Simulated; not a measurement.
# Deformation potentials of SnSe2 (P-3m1) by GW, part 2 of 4

Wanted: gap changes of SnSe2 (P-3m1) under several strains (per length; ions relaxed at each).

A semilocal functional, HSE06 and G0W0, plane waves, PAW. Known limits of the many-body steps: not at the basis limit; no spin-orbit coupling; coarse k mesh.

So far. Step 5 (Unstrained: G0W0): The gap on the mesh goes from 0.71 eV to 1.17 eV, a correction of +0.47 eV. Between the two edge states, bare exchange in place of the xc potential would open the gap by 4.81 eV, and correlation takes back 4.35 eV. The start differs from the 0.53 eV found before because this mesh misses an edge. Step 6 (Unstrained: HSE06): The gap stands +0.64 eV against PBE.

**7. Hydrostatic +2.0 %: relaxing the ions**

This step: DFT, PBE, plane waves, PAW; PAW set soft_1.

The cell differs from the one that the last finished run ended in (a 3.811 → 3.887 Å, b 3.811 → 3.887 Å, c 6.136 → 6.259 Å).

input.yaml reads:

```yaml
crystal:
  lattice:
    - [3.88722, 0.0, 0.0]
    - [-1.94361, 3.3664312701, 0.0]
    - [0.0, 0.0, 6.25872]
  atoms:
    - { symbol: Sn, position: [0.0, 0.0, 0.0] }
    - { symbol: Se, position: [0.3333333333, 0.6666666667, 0.2612456939] }
    - { symbol: Se, position: [0.6666666667, 0.3333333333, 0.7387543061] }
kpoints:
  mp_grid: { grid: [6, 6, 4] }
hamiltonian:
  xc: pbe
  pseudopotentials: { kind: paw, paw: { folder: soft_1 } }
scf:
  occupations: { method: fermi_dirac, width: 0.02 }
relax:
  f_tol: 0.01
```

Launch:

```sh
$ dft run input.yaml --threads 3 --pin off --max-ram 92160MiB --backend cuda --events-out ev --progress --plain --runs-dir out --devices 1 --max-vram 13GiB
```

Numbers of over 12 decimals in the logs are rounded to 6 here.

The log of the run:

```text
GPUs: using 1 of 1 available (devices: 1).
[...]
GPU FFT provider: cuFFT
GPU libraries: cuBLAS 13.8.2, cuFFT 12.4.0, cuSOLVER 12.3.4
Crystal: 3 atoms, lattice volume = 81.902 Å³
Basis set: ecut = 420 eV, 1641 PW (Γ), exchange–correlation on 54×54×90 points (8 copies of the dense FFT grid, shifted against one another)
Bands: 28, of which v1, the nominal top of the filled ones, is band 23 counted from 1 (22 counted from 0)
[...]
atom   2  Se     0.00000000    -0.00000000     0.00479979
  atom   3  Se     0.00000000     0.00000000    -0.00479979
  max |Σ_I F_I| component: 2.31e-18 eV/Å
--- Relaxed structure (4 steps of the walk, 3 accepted, 0 SCFs on fresh bases) ---
  F+E_penalty+E_count = -16963.46472407 eV   max|allowed force component| = 4.800e-3 eV/Å
  atoms:
    - { symbol: Sn, position: [0, 0, 0.0] }
    - { symbol: Se, position: [0.333333, 0.666667, 0.252947] }
    - { symbol: Se, position: [0.666667, 0.333333, 0.747053] }
[key lines of the parts left out:]
SCF converged after 5 iterations
Free energy (F): -16963.464724 eV
Fermi energy:    7.388624 eV
```

Elapsed: 12 s, on 1 × NVIDIA H100 80GB HBM3 (shared by 6 runs) with 3 threads of AMD EPYC 7R13 (Zen 3), shared host; peak memory 0.97 GiB.

The steps of the relaxation:

```
step  energy less that of the first step (eV)  largest force component (eV/Å)
   1                                   0.0000                          0.4421
   2                                   0.0560                          0.8734
   3                                  -0.0229                          0.0368
   4                                  -0.0230                          0.0048
```

Relaxation step 2 was tried and not accepted.

Forces are held to the 12 operations that the run works with; a distortion that breaks them can't arise in this run.

The atoms that moved most (Å):

```csv
atom,dx,dy,dz,length
Se3,0.000,0.000,0.052,0.052
Se2,0.000,0.000,-0.052,0.052
```

Final coordinates:

```cif
data_structure
_symmetry_space_group_name_H-M 'P 1'
_symmetry_Int_Tables_number 1
_cell_length_a 3.8872
_cell_length_b 3.8872
_cell_length_c 6.2587
_cell_angle_alpha 90.000
_cell_angle_beta 90.000
_cell_angle_gamma 120.000
_cell_volume 81.90
loop_
_atom_site_label
_atom_site_type_symbol
_atom_site_fract_x
_atom_site_fract_y
_atom_site_fract_z
_atom_site_occupancy
Sn1 Sn 0.00000 0.00000 0.00000 1
Se2 Se 0.33333 0.66667 0.25295 1
Se3 Se 0.66667 0.33333 0.74705 1
```

**8. Hydrostatic +2.0 %: PBE**

input.yaml reads:

```yaml
crystal:
  lattice:
    - [3.88722, 0.0, 0.0]
    - [-1.94361, 3.3664312701, 0.0]
    - [0.0, 0.0, 6.25872]
  atoms:
    - { symbol: Sn, position: [0.0, 0.0, 0.0] }
    - { symbol: Se, position: [0.3333333333, 0.6666666667, 0.2529474988] }
    - { symbol: Se, position: [0.6666666667, 0.3333333333, 0.7470525012] }
kpoints:
  mp_grid: { grid: [12, 12, 4] }
  band_path:
    path:
      - [0.0, 0.0, 0.0]
      - [0.5, 0.0, 0.0]
      - [0.33333333, 0.33333333, 0.0]
      - [0.0, 0.0, 0.5]
      - [0.5, 0.0, 0.5]
      - [0.33333333, 0.33333333, 0.5]
      - [0.0833333333, 0.0833333333, 0.0]
      - [0.5, 0.0, 0.35]
    npoints: 1
hamiltonian:
  xc: pbe
  pseudopotentials: { kind: paw, paw: { folder: soft_1 } }
scf:
  occupations: { method: fermi_dirac, width: 0.02 }
  n_extra_bands: 5
output:
  eigenvalues: true
  forces: true
  stress: true
  write_density: true
  write_potential: true
  elf: true
  volumetric_format: npy
```

The log of the run:

```text
[...]
GPUs: using 1 of 1 available (devices: 1).
[...]
GPU FFT provider: cuFFT
GPU libraries: cuBLAS 13.8.2, cuFFT 12.4.0, cuSOLVER 12.3.4
Crystal: 3 atoms, lattice volume = 81.902 Å³
Basis set: ecut = 420 eV, 1641 PW (Γ), exchange–correlation on 54×54×90 points (8 copies of the dense FFT grid, shifted against one another)
[...]
k-point 0: bands = [... 19 lower, 6.4744, 6.7253, 6.7253, 6.9889, 7.8601, 10.0331, 11.5921, 11.5921, ... 1 higher]
  k-point 1: bands = [... 19 lower, 6.4165, 6.4165, 6.8119, 6.8119, 8.7390, 10.0022, 11.4628, 11.4628, ... 1 higher]
  k-point 2: bands = [... 19 lower, 6.3772, 6.3772, 6.8808, 6.8808, 9.2735, 9.9150, 11.3401, 11.3401, ... 1 higher]
  k-point 68: bands = [... 19 lower, 3.1848, 3.6410, 6.7133, 6.7133, 9.2573, 11.5826, 11.5826, 13.0114, ... 1 higher]
[key lines of the parts left out:]
SCF converged after 8 iterations
Free energy (F): -16963.474821 eV
Fermi energy:    7.420081 eV
P = ⅓ Tr σ = 0.4577 GPa (4.577 kbar)
```

Elapsed: 11 s, on 1 × NVIDIA H100 80GB HBM3 (shared by 6 runs) with 3 threads; peak memory 0.96 GiB.

This step gave:

```yaml
pressure: 0.4577 GPa
gap: 0.5999 eV
valence_top_at: k = (0.083, 0.083, 0.000)
conduction_bottom_at: k = (0.500, 0.000, 0.350)
least_direct_gap: 0.8712 eV
```

The gap is indirect, with the least direct gap 0.27 eV higher.

**9. Hydrostatic +2.0 %: G0W0**

This step: G0W0 on PBE, plane waves, PAW; PAW set soft_1.

input.yaml, the sections that differ from step 8:

```yaml
kpoints:
  mp_grid: { grid: [6, 6, 4] }
scf:
  occupations: { method: fixed }
gw:
  n_empty_bands: 290
  ecut_chi: 140
  qp_bands: [v2, c2]
  qp_kpoints: band_edges
  screening: { model: contour_deformation }
# crystal, hamiltonian: as in step 8
# output: removed
```

The log of the run:

```text
GPUs: using 1 of 1 available (devices: 1).
[...]
GPU FFT provider: cuFFT
GPU libraries: cuBLAS 13.8.2, cuFFT 12.4.0, cuSOLVER 12.3.4
Crystal: 3 atoms, lattice volume = 81.902 Å³
Basis set: ecut = 420 eV, 1641 PW (Γ)
Bands: 28, of which v1, the nominal top of the filled ones, is band 23 counted from 1 (22 counted from 0)
Symmetry: 12 space group operations
[...]
k-points: 24 of 144
[...]
1    25     10.0038    -8.2718    -4.0236   -12.3486  0.7687    10.0571    10.0570  root
[...]
23    22      6.7165   -17.3097     1.7509   -15.0442  0.7125     6.1885     6.2018  root
    23    23      6.7165   -17.3097     1.7509   -15.0442  0.7125     6.1885     6.2018  root
    23    24      9.2600   -11.8548    -3.8033   -15.7708  0.7077     9.3731     9.3728  root
    23    25     11.5840    -7.7853    -4.2593   -12.1018  0.7685    11.6412    11.6411  root
[key lines of the parts left out:]
SCF converged after 8 iterations
Free energy (F): -16963.464727 eV
Fermi energy:    7.007792 eV
```

Run time: 69 s. Hardware: 1 × NVIDIA H100 80GB HBM3 (shared by 6 runs) with 3 threads; peak memory 1.7 GiB; 2 min of CPU time.

Numbers from this step:

```
bands summed                                 : 313
RPA ε∞ on this mesh (eigenvalues)            : 10.73, 13.31, 13.31
plane waves in the screening matrix          : 313
G0W0 gap on the mesh                         : 1.262 eV
k of the valence top                         : 0, 0.1667, -0.25
k of the conduction bottom                   : 0, -0.5, -0.5
starting gap on the mesh                     : 0.7598 eV
least direct G0W0 gap on the computed points : 1.439 eV
```

The gap on the mesh goes from 0.76 eV to 1.26 eV, a correction of +0.50 eV, though a band edge has moved to another state. The start differs from the 0.60 eV found before because this mesh misses an edge.

**10. Hydrostatic +2.0 %: HSE06**

This step: DFT, HSE06, plane waves, PAW; PAW set soft_1.

input.yaml reads:

```yaml
crystal:
  lattice:
    - [3.88722, 0.0, 0.0]
    - [-1.94361, 3.3664312701, 0.0]
    - [0.0, 0.0, 6.25872]
  atoms:
    - { symbol: Sn, position: [0.0, 0.0, 0.0] }
    - { symbol: Se, position: [0.3333333333, 0.6666666667, 0.2529474988] }
    - { symbol: Se, position: [0.6666666667, 0.3333333333, 0.7470525012] }
kpoints:
  mp_grid: { grid: [6, 6, 2] }
  band_path:
    path:
      - [0.0, 0.0, 0.0]
      - [0.5, 0.0, 0.0]
      - [0.33333333, 0.33333333, 0.0]
      - [0.0, 0.0, 0.5]
      - [0.5, 0.0, 0.5]
      - [0.33333333, 0.33333333, 0.5]
      - [0.0833333333, 0.0833333333, 0.0]
      - [0.5, 0.0, 0.35]
    npoints: 1
hamiltonian:
  xc: hse06
  pseudopotentials: { kind: paw, paw: { folder: soft_1 } }
scf:
  occupations: { method: fixed }
  n_extra_bands: 5
output:
  eigenvalues: true
```

The log of the run:

```text
[...]
GPUs: using 1 of 1 available (devices: 1).
[...]
GPU FFT provider: cuFFT
GPU libraries: cuBLAS 13.8.2, cuFFT 12.4.0, cuSOLVER 12.3.4
Crystal: 3 atoms, lattice volume = 81.902 Å³
Basis set: ecut = 420 eV, 1641 PW (Γ)
Bands: 28, of which v1, the nominal top of the filled ones, is band 23 counted from 1 (22 counted from 0)
Symmetry: 12 space group operations
[...]
k-points: 14 of 72
[...]
Fermi energy:    6.477715 eV
[...]
--- Band table (eV; the first three rows and the last of 14) ---
  k-point 0: bands = [... 19 lower, 5.9077, 6.2104, 6.2104, 6.4364, 8.0592, 10.3152, 11.9914, 11.9914, ... 1 higher]
  k-point 1: bands = [... 19 lower, 5.7996, 5.7996, 6.3770, 6.3770, 9.5197, 10.2041, 11.7089, 11.7089, ... 1 higher]
  k-point 2: bands = [... 19 lower, 5.0285, 5.0965, 6.4615, 6.4777, 9.3049, 11.0025, 12.0778, 12.4324, ... 1 higher]
  k-point 13: bands = [... 19 lower, 2.3027, 2.8121, 6.1587, 6.1587, 9.5472, 11.9530, 11.9530, 13.5070, ... 1 higher]
[key lines of the parts left out:]
Free energy (F): -16970.560688 eV
```

The job ended after 18 s (1 × NVIDIA H100 80GB HBM3 (shared by 6 runs) with 3 threads; peak memory 1.3 GiB; 26 s of CPU time).

Numbers from this step:

```
gap                  : 1.255 eV
valence top at       : k = (0.083, 0.083, 0.000)
conduction bottom at : k = (0.500, 0.000, 0.350)
least direct gap     : 1.623 eV
```

The gap stands +0.65 eV against PBE.

**11. Hydrostatic +1.5 %: relaxing the ions**

This step: DFT, PBE, plane waves, PAW; PAW set soft_1.

The cell differs from the one that the last finished run ended in (a 3.887 → 3.868 Å, b 3.887 → 3.868 Å, c 6.259 → 6.228 Å).

input.yaml reads:

```yaml
crystal:
  lattice:
    - [3.868165, 0.0, 0.0]
    - [-1.9340825, 3.349929156, 0.0]
    - [0.0, 0.0, 6.22804]
  atoms:
    - { symbol: Sn, position: [0.0, 0.0, 0.0] }
    - { symbol: Se, position: [0.3333333333, 0.6666666667, 0.2612456939] }
    - { symbol: Se, position: [0.6666666667, 0.3333333333, 0.7387543061] }
kpoints:
  mp_grid: { grid: [6, 6, 4] }
hamiltonian:
  xc: pbe
  pseudopotentials: { kind: paw, paw: { folder: soft_1 } }
scf:
  occupations: { method: fermi_dirac, width: 0.02 }
relax:
  f_tol: 0.01
```

The log of the run:

```text
GPUs: using 1 of 1 available (devices: 1).
[...]
GPU FFT provider: cuFFT
GPU libraries: cuBLAS 13.8.2, cuFFT 12.4.0, cuSOLVER 12.3.4
Crystal: 3 atoms, lattice volume = 80.703 Å³
Basis set: ecut = 420 eV, 1581 PW (Γ), exchange–correlation on 54×54×90 points (8 copies of the dense FFT grid, shifted against one another)
Bands: 28, of which v1, the nominal top of the filled ones, is band 23 counted from 1 (22 counted from 0)
[...]
atom   2  Se     0.00000000     0.00000000     0.00282495
  atom   3  Se     0.00000000    -0.00000000    -0.00282495
  max |Σ_I F_I| component: 4.31e-27 eV/Å
--- Relaxed structure (4 steps of the walk, 3 accepted, 0 SCFs on fresh bases) ---
  F+E_penalty+E_count = -16963.45930670 eV   max|allowed force component| = 2.825e-3 eV/Å
  atoms:
    - { symbol: Sn, position: [0, 0, 0.0] }
    - { symbol: Se, position: [0.333333, 0.666667, 0.255039] }
    - { symbol: Se, position: [0.666667, 0.333333, 0.744961] }
[key lines of the parts left out:]
SCF converged after 4 iterations
Free energy (F): -16963.459307 eV
Fermi energy:    7.594906 eV
```

It took 7.9 s on 1 × NVIDIA H100 80GB HBM3 (shared by 6 runs) with 3 threads; peak memory 0.97 GiB.

Step by step:

```csv
step,energy less that of the first step (eV),largest force component (eV/Å)
1,0.0000,0.3408
2,0.0362,0.6951
3,-0.0131,0.0309
4,-0.0132,0.0028
```

Relaxation step 2 was tried and not accepted.

The run keeps the 12 symmetry operations that it works with, so distortions that break them were not tested.

The atoms that moved most (Å):

```csv
atom,dx,dy,dz,length
Se3,0.000,0.000,0.039,0.039
Se2,0.000,0.000,-0.039,0.039
```

The relaxed structure:

```cif
data_structure
_symmetry_space_group_name_H-M 'P 1'
_symmetry_Int_Tables_number 1
_cell_length_a 3.8682
_cell_length_b 3.8682
_cell_length_c 6.2280
_cell_angle_alpha 90.000
_cell_angle_beta 90.000
_cell_angle_gamma 120.000
_cell_volume 80.70
loop_
_atom_site_label
_atom_site_type_symbol
_atom_site_fract_x
_atom_site_fract_y
_atom_site_fract_z
_atom_site_occupancy
Sn1 Sn 0.00000 0.00000 0.00000 1
Se2 Se 0.33333 0.66667 0.25504 1
Se3 Se 0.66667 0.33333 0.74496 1
```

**12. Hydrostatic +1.5 %: PBE**

input.yaml reads:

```yaml
crystal:
  lattice:
    - [3.868165, 0.0, 0.0]
    - [-1.9340825, 3.349929156, 0.0]
    - [0.0, 0.0, 6.22804]
  atoms:
    - { symbol: Sn, position: [0.0, 0.0, 0.0] }
    - { symbol: Se, position: [0.3333333333, 0.6666666667, 0.2550388103] }
    - { symbol: Se, position: [0.6666666667, 0.3333333333, 0.7449611897] }
kpoints:
  mp_grid: { grid: [12, 12, 4] }
  band_path:
    path:
      - [0.0, 0.0, 0.0]
      - [0.5, 0.0, 0.0]
      - [0.33333333, 0.33333333, 0.0]
      - [0.0, 0.0, 0.5]
      - [0.5, 0.0, 0.5]
      - [0.33333333, 0.33333333, 0.5]
      - [0.0833333333, 0.0833333333, 0.0]
      - [0.5, 0.0, 0.35]
    npoints: 1
hamiltonian:
  xc: pbe
  pseudopotentials: { kind: paw, paw: { folder: soft_1 } }
scf:
  occupations: { method: fermi_dirac, width: 0.02 }
  n_extra_bands: 5
output:
  eigenvalues: true
  forces: true
  stress: true
  write_density: true
  write_potential: true
  elf: true
  volumetric_format: npy
```

The log of the run:

```text
[...]
GPUs: using 1 of 1 available (devices: 1).
[...]
GPU FFT provider: cuFFT
GPU libraries: cuBLAS 13.8.2, cuFFT 12.4.0, cuSOLVER 12.3.4
Crystal: 3 atoms, lattice volume = 80.703 Å³
Basis set: ecut = 420 eV, 1581 PW (Γ), exchange–correlation on 54×54×90 points (8 copies of the dense FFT grid, shifted against one another)
[...]
k-point 0: bands = [... 19 lower, 6.6984, 6.9398, 6.9398, 7.1802, 8.1063, 10.2847, 11.8370, 11.8370, ... 1 higher]
  k-point 1: bands = [... 19 lower, 6.6345, 6.6345, 7.0344, 7.0344, 9.0101, 10.2559, 11.6998, 11.6998, ... 1 higher]
  k-point 2: bands = [... 19 lower, 6.5924, 6.5924, 7.1081, 7.1081, 9.5693, 10.1632, 11.5700, 11.5700, ... 1 higher]
  k-point 68: bands = [... 19 lower, 3.3286, 3.7827, 6.9093, 6.9093, 9.4830, 11.7381, 11.7381, 13.1986, ... 1 higher]
[key lines of the parts left out:]
SCF converged after 8 iterations
Free energy (F): -16963.470015 eV
Fermi energy:    7.624762 eV
P = ⅓ Tr σ = 0.9557 GPa (9.557 kbar)
```

Run time: 5.8 s. Hardware: 1 × NVIDIA H100 80GB HBM3 (shared by 6 runs) with 3 threads; peak memory 0.96 GiB.

Numbers from this step:

* pressure: 0.9557 GPa
* gap: 0.5858 eV
* valence top at: k = (0.083, 0.083, 0.000)
* conduction bottom at: k = (0.500, 0.000, 0.350)
* least direct gap: 0.9262 eV

The gap is indirect, with the least direct gap 0.34 eV higher.

**13. Hydrostatic +1.5 %: G0W0**

This step: G0W0 on PBE, plane waves, PAW; PAW set soft_1.

input.yaml, the sections that differ from step 12:

```yaml
kpoints:
  mp_grid: { grid: [6, 6, 4] }
scf:
  occupations: { method: fixed }
gw:
  n_empty_bands: 290
  ecut_chi: 140
  qp_bands: [v2, c2]
  qp_kpoints: band_edges
  screening: { model: contour_deformation }
# crystal, hamiltonian: as in step 12
# output: removed
```

The log of the run:

```text
GPUs: using 1 of 1 available (devices: 1).
[...]
GPU FFT provider: cuFFT
GPU libraries: cuBLAS 13.8.2, cuFFT 12.4.0, cuSOLVER 12.3.4
Crystal: 3 atoms, lattice volume = 80.703 Å³
Basis set: ecut = 420 eV, 1581 PW (Γ)
Bands: 28, of which v1, the nominal top of the filled ones, is band 23 counted from 1 (22 counted from 0)
Symmetry: 12 space group operations
[...]
k-points: 24 of 144
[...]
1    25     10.2577    -8.3069    -4.0477   -12.4082  0.7700    10.3112    10.3112  root
[...]
23    22      6.9126   -17.3304     1.7328   -15.0815  0.7150     6.3840     6.3965  root
    23    23      6.9126   -17.3304     1.7328   -15.0815  0.7150     6.3840     6.3965  root
    23    24      9.4858   -11.8682    -3.8213   -15.7984  0.7100     9.5951     9.5947  root
    23    25     11.7395    -7.8282    -4.2613   -12.1432  0.7702    11.7932    11.7931  root
[key lines of the parts left out:]
SCF converged after 8 iterations
Free energy (F): -16963.459308 eV
Fermi energy:    7.209635 eV
```

The job ended after 56 s (1 × NVIDIA H100 80GB HBM3 (shared by 6 runs) with 3 threads; peak memory 1.7 GiB).

Numbers from this step:

```yaml
bands_summed: 313
rpa_eps_infinity_on_this_mesh_eigenvalues: 10.72, 13.55, 13.55
plane_waves_in_the_screening_matrix: 313
g0w0_gap_on_the_mesh: 1.240 eV
k_of_the_valence_top: 0, 0.1667, -0.25
k_of_the_conduction_bottom: 0, -0.5, -0.5
starting_gap_on_the_mesh: 0.7586 eV
least_direct_g0w0_gap_on_the_computed_points: 1.500 eV
```

The gap on the mesh goes from 0.76 eV to 1.24 eV, a correction of +0.48 eV. Between the two edge states, bare exchange in place of the xc potential would open the gap by 4.83 eV, and correlation takes back 4.36 eV. The start differs from the 0.59 eV found before because this mesh misses an edge.

**14. Hydrostatic +1.5 %: HSE06**

This step: DFT, HSE06, plane waves, PAW; PAW set soft_1.

input.yaml reads:

```yaml
crystal:
  lattice:
    - [3.868165, 0.0, 0.0]
    - [-1.9340825, 3.349929156, 0.0]
    - [0.0, 0.0, 6.22804]
  atoms:
    - { symbol: Sn, position: [0.0, 0.0, 0.0] }
    - { symbol: Se, position: [0.3333333333, 0.6666666667, 0.2550388103] }
    - { symbol: Se, position: [0.6666666667, 0.3333333333, 0.7449611897] }
kpoints:
  mp_grid: { grid: [6, 6, 2] }
  band_path:
    path:
      - [0.0, 0.0, 0.0]
      - [0.5, 0.0, 0.0]
      - [0.33333333, 0.33333333, 0.0]
      - [0.0, 0.0, 0.5]
      - [0.5, 0.0, 0.5]
      - [0.33333333, 0.33333333, 0.5]
      - [0.0833333333, 0.0833333333, 0.0]
      - [0.5, 0.0, 0.35]
    npoints: 1
hamiltonian:
  xc: hse06
  pseudopotentials: { kind: paw, paw: { folder: soft_1 } }
scf:
  occupations: { method: fixed }
  n_extra_bands: 5
output:
  eigenvalues: true
  write_density: true
  write_potential: true
  elf: true
  volumetric_format: npy
```

The log of the run:

```text
[...]
GPUs: using 1 of 1 available (devices: 1).
[...]
GPU FFT provider: cuFFT
GPU libraries: cuBLAS 13.8.2, cuFFT 12.4.0, cuSOLVER 12.3.4
Crystal: 3 atoms, lattice volume = 80.703 Å³
Basis set: ecut = 420 eV, 1581 PW (Γ)
Bands: 28, of which v1, the nominal top of the filled ones, is band 23 counted from 1 (22 counted from 0)
Symmetry: 12 space group operations
[...]
k-points: 14 of 72
[...]
Fermi energy:    6.697670 eV
[...]
--- Band table (eV; the first three rows and the last of 14) ---
  k-point 0: bands = [... 19 lower, 6.1331, 6.4251, 6.4251, 6.6324, 8.3174, 10.5711, 12.2397, 12.2397, ... 1 higher]
  k-point 1: bands = [... 19 lower, 6.0153, 6.0153, 6.6055, 6.6055, 9.8294, 10.4579, 11.9405, 11.9405, ... 1 higher]
  k-point 2: bands = [... 19 lower, 5.2131, 5.3061, 6.6686, 6.6977, 9.5664, 11.2444, 12.3219, 12.6713, ... 1 higher]
  k-point 13: bands = [... 19 lower, 2.4414, 2.9487, 6.3569, 6.3569, 9.7761, 12.1066, 12.1066, 13.6900, ... 1 higher]
[key lines of the parts left out:]
Free energy (F): -16970.564284 eV
```

Run time: 15 s. Hardware: 1 × NVIDIA H100 80GB HBM3 (shared by 6 runs) with 3 threads; peak memory 1.3 GiB.

Numbers from this step:

| Item | Value |
| --- | --- |
| gap | 1.236 eV |
| valence top at | k = (0.083, 0.083, 0.000) |
| conduction bottom at | k = (0.500, 0.000, 0.350) |
| least direct gap | 1.685 eV |

The gap stands +0.65 eV against PBE.

[end of part 2 of 4]

[Paths, hosts, dates, memory and timing lines, banners, echoed tables and standing remarks are left out of the program output.]

[Logs are printed without paths, hosts, clocks, repeated set-up lines and the standing remarks that a program may print on its own settings, such as how far it seeks lower states.]

[Runs of the session that timed out or met a known fault of the program may be left out.]

[Cells called generated may have been cut or substituted from an entry of the Crystallography Open Database or the Materials Project.]

[Hosts, paths, dates, database ids (printed as entryN), source tags and the programs' standing remarks are cut or masked in the printed files.]
